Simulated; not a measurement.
# CdSe (P6_3mc): Se_i (6-fold void), q = −2, part 2 of 2

Aim: the structure, spin and electronic states of Se_i (6-fold void) in CdSe (P6_3mc) with charge −2. The model is a cell of 72 host atoms with 1 Se put in.

Plane-wave PAW DFT, r2SCAN and PBEsol; relaxation and single points of a defect supercell at fixed charge in a uniform background.

So far: The starting structure; Relaxing the atoms, r2SCAN.

## 3. Single point

Level of this step: plane-wave PAW DFT, r2SCAN; single point of a charged defect supercell on the structure relaxed with r2SCAN; PAW set soft_1.

The relaxed structure is kept and the sampling changed to a 2×2×2 shifted mesh. This run also reports how far each state near the gap is spread.

The sampling is now a 2×2×2 shifted mesh.

The input, qm2.point/input.yaml:

```yaml
crystal:
  checkpoint: "../qm2.relax.run"
  host: checkpoint
total_charge: -2
basis:
  ecutwfc: 500
  xc_grid: 2
hamiltonian:
  xc: r2scan
  pseudopotentials: { kind: paw, paw: { folder: soft_1 } }
kpoints:
  mp_grid: { grid: [2, 2, 2], shift: [0.5, 0.5, 0.5] }
scf:
  occupations: { method: fermi_dirac, width: 0.01 }
  max_iter: 80
output:
  forces: true
  eigenvalues: true
  charged_corrections:
    epsilon: [8.02, 8.02, 8.09]
    static_epsilon: [11.43, 11.43, 12.09]
    defect_position: [0.666667, 0.666667, 0.344]
  eigenstates: { localisation: true }
  populations: true
  band_densities: [{ bands: [v1, v1] }, { bands: [c1, c1] }]
  write_density: true
  write_potential: true
  volumetric_format: npy
  elf: true
checkpoint:
  read: "../qm2.relax.run"
  write: "../qm2.point.run"
  compress: false
  write_wavefunctions: false
  write_every: 100000
```

The run is started by

```
$ dft run input.yaml --threads 32 --pin off --max-ram 56524MiB --backend cuda --events-out ev --progress --plain --runs-dir out --max-vram 78GiB
```

The log of the run:

```text
crystal.checkpoint: the structure is that of <dir>, a `relax` run, at its step 9: its result, under r2scan at a charge of -2 e; 73 atoms read, 0 with a starting moment; crystal.structure_sha256 for th [...]
[...]
Crystal: 73 atoms, lattice volume = 2079.577 Å³
Basis set: ecut = 500 eV, 52785 PW (Γ), exchange–correlation on 192×192×216 points (8 copies of the dense FFT grid, shifted against one another)
Bands: 789, of which v1, the nominal top of the filled ones, is band 657 counted from 1 (656 counted from 0)
[...]
SCF iter   2: F=—  HF=-500384.759902 eV  |F-HF|=—  |Δ(HF+E_count)|=   1.09e-2  Δρ=4.12e-4  dr2=3.67e-3  dr2_τ=5.17e-5  ethr=1.08e-6  ⟨swp⟩=2.0  Hψ=4851  notcnv=0
[...]
SCF iter   6: F=—  HF=-500384.776524 eV  |F-HF|=—  |Δ(HF+E_count)|=   2.03e-6  Δρ=3.08e-6  dr2=3.10e-7  dr2_τ=9.76e-9  ethr=2.57e-10  ⟨swp⟩=2.0  Hψ=5208  notcnv=0
SCF iter   7: F=-500384.776524 eV  HF=-500384.776524 eV  |F-HF|=1.28e-8  |Δ(HF+E_count)|=   2.27e-8  Δρ=1.26e-6  dr2=4.29e-8  dr2_τ=1.45e-9  ethr=7.61e-12  ⟨swp⟩=9.2  Hψ=23235  notcnv=0
SCF 1 converged in 7 iterations: F = -500384.776524 eV  dr2 = 4.29e-8
[...]
SCF converged after 7 iterations
[...]
--- Löwdin populations: 73 sites ---
[...]
spilling = 0.005031 (of n_electrons = 1314.000000)
--- Band densities, each state counted as filled ---
[...]
```

Elapsed: 11 s, on 1 × NVIDIA GB200 with 32 threads of Arm Neoverse V2, shared host; peak memory 6 GiB; 2.4 min of CPU time.

The column dr2 measures how far the density is from self-consistency, as an energy; F and HF (Harris–Foulkes) agree once it is small.

Under r2SCAN at a 2×2×2 shifted mesh the largest force component on this structure is 0.05 eV/Å.

States next to the filling edge at the first k-point, on the run's own zero (eigenstates.tsv). The participation number counts the atoms that a state is spread over, of 73; bands count from 0.

```tsv
spin	band	energy (eV)	occupation	participation	largest share on	share
both	651	6.438	2.00	40.6	Se44	0.07
both	652	6.551	2.00	40.5	Se44	0.06
both	653	6.603	2.00	36.0	Se36	0.06
both	654	7.404	2.00	6.7	Se73	0.35
both	655	7.536	2.00	6.8	Se73	0.35
both	656	7.607	2.00	7.1	Se73	0.33
both	657	9.085	0.00	70.4	Cd1	0.02
both	658	9.614	0.00	57.5	Cd9	0.03
both	659	9.704	0.00	60.3	Cd1	0.03
both	660	9.882	0.00	60.1	Cd6	0.04
both	661	10.025	0.00	60.8	Cd54	0.03
```

Under r2SCAN at the first k-point of a 2×2×2 shifted mesh, the highest filled state is spread over 7 of 73 atoms, and the lowest empty one, 1.48 eV above it, is spread over 70 of 73 atoms.

## 4. Single point, PBEsol

PBEsol on the same structure is run to see how far the result rests on the functional, though not on the errors that semilocal functionals share; the sampling changes too, to one point at (¼, ¼, ¼), so differences hold both changes. This run also reports how far each state near the gap is spread.

The sampling is now one point at (¼, ¼, ¼).

The input, qm2.pbesol/input.yaml:

```yaml
crystal:
  checkpoint: "../qm2.relax.run"
  host: checkpoint
total_charge: -2
basis:
  ecutwfc: 420
  xc_grid: 2
hamiltonian:
  xc: pbesol
  pseudopotentials: { kind: paw, paw: { folder: soft_1 }, xc_functional: pbe }
kpoints:
  mp_grid: { grid: [1, 1, 1], shift: [0.25, 0.25, 0.25] }
scf:
  occupations: { method: fermi_dirac, width: 0.01 }
  max_iter: 80
output:
  forces: true
  eigenvalues: true
  charged_corrections:
    epsilon: [8.02, 8.02, 8.09]
    static_epsilon: [11.43, 11.43, 12.09]
    defect_position: [0.666667, 0.666667, 0.344]
  eigenstates: { localisation: true }
  populations: true
  band_densities: [{ bands: [v1, v1] }, { bands: [c1, c1] }]
  write_density: true
  write_potential: true
  volumetric_format: npy
checkpoint:
  write: "../qm2.pbesol.run"
  compress: false
  write_wavefunctions: false
  write_every: 100000
```

The log of the run:

```text
[...]
Crystal: 73 atoms, lattice volume = 2079.577 Å³
Basis set: ecut = 420 eV, 40691 PW (Γ), exchange–correlation on 180×180×192 points (8 copies of the dense FFT grid, shifted against one another)
Bands: 789, of which v1, the nominal top of the filled ones, is band 657 counted from 1 (656 counted from 0)
[...]
k-points: 1
[...]
SCF iter   2: F=—  HF=-495351.084580 eV  |F-HF|=—  |Δ(HF+E_count)|=    1.69e1  Δρ=1.94e-2  dr2=5.64e0  ethr=3.10e-3  ⟨swp⟩=3.0  Hψ=1208  notcnv=0  defer=126
[...]
SCF iter  10: F=—  HF=-495348.535644 eV  |F-HF|=—  |Δ(HF+E_count)|=   3.35e-6  Δρ=2.43e-6  dr2=2.03e-7  ethr=1.08e-10  ⟨swp⟩=2.0  Hψ=1318  notcnv=0  defer=128
SCF iter  11: F=-495348.535644 eV  HF=-495348.535644 eV  |F-HF|=5.51e-8  |Δ(HF+E_count)|=   2.28e-7  Δρ=1.64e-6  dr2=7.46e-8  ethr=7.61e-12  ⟨swp⟩=16.0  Hψ=7866  notcnv=0
SCF 1 converged in 11 iterations: F = -495348.535644 eV  dr2 = 7.46e-8
[...]
SCF converged after 11 iterations
Free energy (F): -495348.535644 eV
[...]
--- Löwdin populations: 73 sites ---
[...]
spilling = 0.005658 (of n_electrons = 1314.000000)
--- Band densities, each state counted as filled ---
[...]
```

Elapsed: 4.4 s, on 1 × NVIDIA GB200 with 32 threads; peak memory 2.2 GiB.

Under PBEsol at one point at (¼, ¼, ¼) the largest force component on this structure is 0.16 eV/Å, so it isn't at rest in these settings.

Under PBEsol at one point at (¼, ¼, ¼), the highest filled state is spread over 8 of 73 atoms, and the lowest empty one, 1.10 eV above it, is spread over 71 of 73 atoms.

## 5. Summary of results

| Property | Result |
| --- | --- |
| charge | −2 |
| total moment | none, the run has no spin polarisation |
| energy gained in the first finished relaxation of this state as set up | 2.41 eV, from the start as set up |
| largest displacement from the places given at the start (r2SCAN) | 0.44 Å |
| neighbours of Se73 (r2SCAN) | Cd 2.65, Cd 2.68, Cd 2.68, Cd 3.00, Cd 3.01, Cd 3.16 Å |
| highest filled state at the first k-point (r2SCAN, 2×2×2 shifted mesh) | spread over 7 of 73 atoms |
| lowest empty state at the first k-point (r2SCAN, 2×2×2 shifted mesh) | 1.48 eV above it, spread over 70 of 73 atoms |
| highest filled state at the first k-point (PBEsol, one point at (¼, ¼, ¼)) | spread over 8 of 73 atoms |
| lowest empty state at the first k-point (PBEsol, one point at (¼, ¼, ¼)) | 1.10 eV above it, spread over 71 of 73 atoms |

What this shows: At charge −2 the cell relaxes by 2.41 eV from its start (a figure that depends in part on that start) in its first finished relaxation; after the last one (r2SCAN) atoms stand up to 0.44 Å from the places given at the start; at the first k-point (r2SCAN, 2×2×2 shifted mesh) the highest filled state is spread over 7 of 73 atoms and the lowest empty one lies 1.48 eV above it. The energy fell by 2.414 eV from the randomly displaced start; against the sites as typed, Se44 ends farthest off, by 0.44 Å, once the mean shift is taken out. Limits (r2SCAN results): r2SCAN makes the gap too small and tends to spread out bound carriers; spin–orbit coupling, which can matter with heavy atoms, is left out.

[Logs are printed without paths, hosts, clocks, repeated set-up lines and the standing remarks that a program may print on its own settings, such as how far it seeks lower states.]

[Hosts, paths, dates, database ids (printed as entryN), source tags and the programs' standing remarks are cut or masked in the printed files.]

[A defect's name tells the site on which it was built; relaxed atoms can leave that site.]

[For some hosts the program warned that the k-mesh of the response run may be too coarse for force constants and the static dielectric constant; such warnings are not shown here.]
